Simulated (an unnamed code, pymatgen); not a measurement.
# Powder patterns of BaTi3Ni with pymatgen

Wanted: positions, intensities and indices of the lines of BaTi3Ni. A made-up structure: cell and coordinates come from a PBE relaxation of a made-up starting structure.

Library: pymatgen 2026.9.24; kinematic powder X-ray diffraction, neutral independent atoms without anomalous dispersion, Lorentz-polarisation factor of an unpolarised beam without monochromator. For the neutron runs: kinematic powder neutron diffraction, constant wavelength, bound coherent scattering lengths of natural elements, Lorentz factor 1/(sin² θ cos θ), nuclear scattering alone.

## Run 1: Cu Kα (mean) X-rays, λ = 1.54184 Å

Contents of POSCAR:

```
sample
1.0
    4.2575089100     0.0000000000     0.0000000000
    0.0000000000     4.2575089100     0.0000000000
    0.0000000000     0.0000000000    11.8975043700
Ba Ni Ti
2 2 6
Direct
0.50000000 0.50000000 0.49620000
0.00000000 0.00000000 0.99620000
0.50000000 0.50000000 0.12052000
0.00000000 0.00000000 0.62052000
0.00000000 0.00000000 0.38962000
0.50000000 0.00000000 0.23833000
0.00000000 0.50000000 0.23833000
0.50000000 0.50000000 0.88962000
0.00000000 0.50000000 0.73833000
0.50000000 0.00000000 0.73833000
```

File run.py:

```python
from pymatgen.analysis.diffraction.xrd import XRDCalculator
from pymatgen.core import Structure

s = Structure.from_file("POSCAR")
print(s.composition.formula, "|", len(s), "sites | density %.3f g/cm^3" % s.density)
calc = XRDCalculator(wavelength="CuKa", debye_waller_factors={"Ba": 1.0, "Ni": 1.41, "Ti": 1.59})
pat = calc.get_pattern(s, two_theta_range=(5, 70))
rows = sorted(zip(pat.y, pat.x, pat.d_hkls, pat.hkls), key=lambda r: -r[0])[:25]
print("the strongest lines\n     I   2theta       d  hkl")
for i, tt, d, hkls in rows:
    print("%6.1f %8.3f %7.4f  " % (i, tt, d) + " ".join("(" + " ".join(map(str, h["hkl"])) + ")x%d" % h["multiplicity"] for h in hkls))
```

```console
$ python run.py
```

```text
Ba2 Ti6 Ni2 | 10 sites | density 5.230 g/cm^3
the strongest lines
     I   2theta       d  hkl
 100.0   33.357  2.6861  (1 1 2)x8
  86.9   30.812  2.9019  (1 0 3)x8
  47.7   42.464  2.1288  (2 0 0)x4
  40.5   43.573  2.0771  (1 0 5)x8
  31.2   53.377  1.7164  (2 1 3)x16
  27.7   29.675  3.0105  (1 1 0)x4
  23.4   62.471  1.4867  (2 1 5)x16
  13.5   55.490  1.6560  (1 1 6)x8
  12.9   61.615  1.5053  (2 2 0)x4
  12.8   22.176  4.0086  (1 0 1)x8
   9.1   30.044  2.9744  (0 0 4)x2
   9.0   14.892  5.9488  (0 0 2)x2
   6.3   52.890  1.7311  (2 0 4)x8
   5.3   62.447  1.4872  (0 0 8)x2
   3.8   69.864  1.3463  (3 1 0)x8
   3.5   48.415  1.8801  (2 1 1)x16
   3.2   42.735  2.1159  (1 1 4)x8
   2.6   45.242  2.0043  (2 0 2)x8
   2.6   58.469  1.5785  (1 0 7)x8
   1.0   63.780  1.4593  (2 2 2)x8
   0.7   66.332  1.4092  (3 0 1)x8
   0.2   64.189  1.4510  (2 0 6)x8
   0.0   45.757  1.9829  (0 0 6)x2
```

It took 1.4 s on 4 threads of Arm Neoverse V2, with other jobs on the host, peak memory 0.16 GiB.

23 lines are printed; the strongest is 112 at 33.36° (d = 2.686 Å).

## Run 2: neutrons of λ = 1.5402 Å

Contents of sample.cif:

```cif
data_sample
_cell_length_a 4.25751
_cell_length_b 4.25751
_cell_length_c 11.89750
_cell_angle_alpha 90.0000
_cell_angle_beta 90.0000
_cell_angle_gamma 90.0000
_space_group_name_H-M_alt 'I4mm'
_space_group_IT_number 107
loop_
_space_group_symop_operation_xyz
  'x,y,z'
  '-y,x,z'
  '-x,-y,z'
  'y,-x,z'
  '-x,y,z'
  'y,x,z'
  'x,-y,z'
  '-y,-x,z'
  'x+1/2,y+1/2,z+1/2'
  '-y+1/2,x+1/2,z+1/2'
  '-x+1/2,-y+1/2,z+1/2'
  'y+1/2,-x+1/2,z+1/2'
  '-x+1/2,y+1/2,z+1/2'
  'y+1/2,x+1/2,z+1/2'
  'x+1/2,-y+1/2,z+1/2'
  '-y+1/2,-x+1/2,z+1/2'
loop_
_atom_site_label
_atom_site_type_symbol
_atom_site_fract_x
_atom_site_fract_y
_atom_site_fract_z
_atom_site_occupancy
  Ba1 Ba 0.500000 0.500000 0.49620 1
  Ni1 Ni 0.500000 0.500000 0.12052 1
  Ti1 Ti 0.000000 0.000000 0.38962 1
  Ti2 Ti 0.500000 0.000000 0.23833 1
```

Contents of run.py:

```python
from pymatgen.analysis.diffraction.neutron import NDCalculator
from pymatgen.core import Structure

s = Structure.from_file("sample.cif")
print(s.composition.formula, "|", len(s), "sites | density %.3f g/cm^3" % s.density)
calc = NDCalculator(wavelength=1.5402, debye_waller_factors={"Ba": 0.79, "Ni": 0.84, "Ti": 1.07})
pat = calc.get_pattern(s, two_theta_range=(5, 60))
print("two_theta,d_spacing,intensity,reflections")
for tt, d, i, hkls in zip(pat.x, pat.d_hkls, pat.y, pat.hkls):
    if i < 1:
        continue
    print(f"{tt:.3f},{d:.4f},{i:.2f}," + " ".join("(" + " ".join(map(str, h["hkl"])) + ")x%d" % h["multiplicity"] for h in hkls))
```

```console
$ python run.py
```

```text
Ba2 Ti6 Ni2 | 10 sites | density 5.230 g/cm^3
two_theta,d_spacing,intensity,reflections
14.876,5.9488,100.00,(0 0 2)x2
22.152,4.0086,54.33,(1 0 1)x8
29.642,3.0105,61.07,(1 1 0)x4
30.011,2.9744,7.41,(0 0 4)x2
30.779,2.9019,72.75,(1 0 3)x8
33.320,2.6861,57.67,(1 1 2)x8
42.417,2.1288,2.31,(2 0 0)x4
42.688,2.1159,3.41,(1 1 4)x8
43.525,2.0771,23.75,(1 0 5)x8
45.191,2.0043,44.11,(2 0 2)x8
45.706,1.9829,14.92,(0 0 6)x2
48.360,1.8801,23.30,(2 1 1)x16
52.830,1.7311,9.73,(2 0 4)x8
53.315,1.7164,50.03,(2 1 3)x16
55.426,1.6560,12.26,(1 1 6)x8
58.401,1.5785,11.37,(1 0 7)x8
```

Run time: 1.2 s on 4 threads of Arm Neoverse V2 (shared host), peak memory 0.16 GiB.

16 lines are printed; the strongest is 002 at 14.88° (d = 5.949 Å).

## Run 3: Cu Kα (mean) X-rays, λ = 1.54184 Å

run.py:

```python
from pymatgen.analysis.diffraction.xrd import XRDCalculator
from pymatgen.core import Lattice, Structure

s = Structure.from_spacegroup(
    "I4mm", Lattice.tetragonal(4.25751, 11.8975),
    ["Ba", "Ni", "Ti", "Ti"],
    [[0.5, 0.5, 0.4962],
     [0.5, 0.5, 0.12052],
     [0, 0, 0.38962],
     [0.5, 0, 0.23833]], tol=1e-3)
print(s.composition.formula, "|", len(s), "sites | density %.3f g/cm^3" % s.density)
calc = XRDCalculator(wavelength="CuKa")
pat = calc.get_pattern(s, two_theta_range=(5, 70))
print("2theta      d       I   hkl x multiplicity")
for tt, d, i, hkls in zip(pat.x, pat.d_hkls, pat.y, pat.hkls):
    if i >= 0.5:
        print("%7.3f %7.4f %7.2f  " % (tt, d, i) + " ".join("(" + " ".join(map(str, h["hkl"])) + ")x%d" % h["multiplicity"] for h in hkls))
```

```console
$ python run.py
```

```text
Ba2 Ti6 Ni2 | 10 sites | density 5.230 g/cm^3
2theta      d       I   hkl x multiplicity
 14.892  5.9488    8.23  (0 0 2)x2
 22.176  4.0086   11.83  (1 0 1)x8
 29.675  3.0105   26.77  (1 1 0)x4
 30.044  2.9744    8.88  (0 0 4)x2
 30.812  2.9019   85.28  (1 0 3)x8
 33.357  2.6861  100.00  (1 1 2)x8
 42.464  2.1288   50.63  (2 0 0)x4
 42.735  2.1159    3.89  (1 1 4)x8
 43.573  2.0771   42.66  (1 0 5)x8
 45.242  2.0043    2.53  (2 0 2)x8
 48.415  1.8801    3.38  (2 1 1)x16
 52.890  1.7311    6.92  (2 0 4)x8
 53.377  1.7164   34.73  (2 1 3)x16
 55.490  1.6560   15.41  (1 1 6)x8
 58.469  1.5785    2.78  (1 0 7)x8
 61.615  1.5053   15.77  (2 2 0)x4
 62.447  1.4872    6.47  (0 0 8)x2
 62.471  1.4867   28.12  (2 1 5)x16
 63.780  1.4593    1.03  (2 2 2)x8
 66.332  1.4092    0.75  (3 0 1)x8
 69.864  1.3463    4.62  (3 1 0)x8
```

Run time: 1.2 s on 4 threads of Arm Neoverse V2, with other jobs on the host, peak memory 0.17 GiB.

21 lines are printed; the strongest is 112 at 33.36° (d = 2.686 Å).

**Reading.** The cell of run 1 is tetragonal, I4mm. All indices obey h+k+l=2n, so the lattice is body-centred (I). The space group sets no further condition on zones or rows. Absences alone leave I4, I-4, I4/m, I422, I4mm, I-4m2, I-42m and I4/mmm; intensities must choose among them.

[Logs are printed without paths, hosts, clocks, repeated set-up lines and the standing remarks that a program may print on its own settings, such as how far it seeks lower states.]

[A formula made up here can match a known compound.]
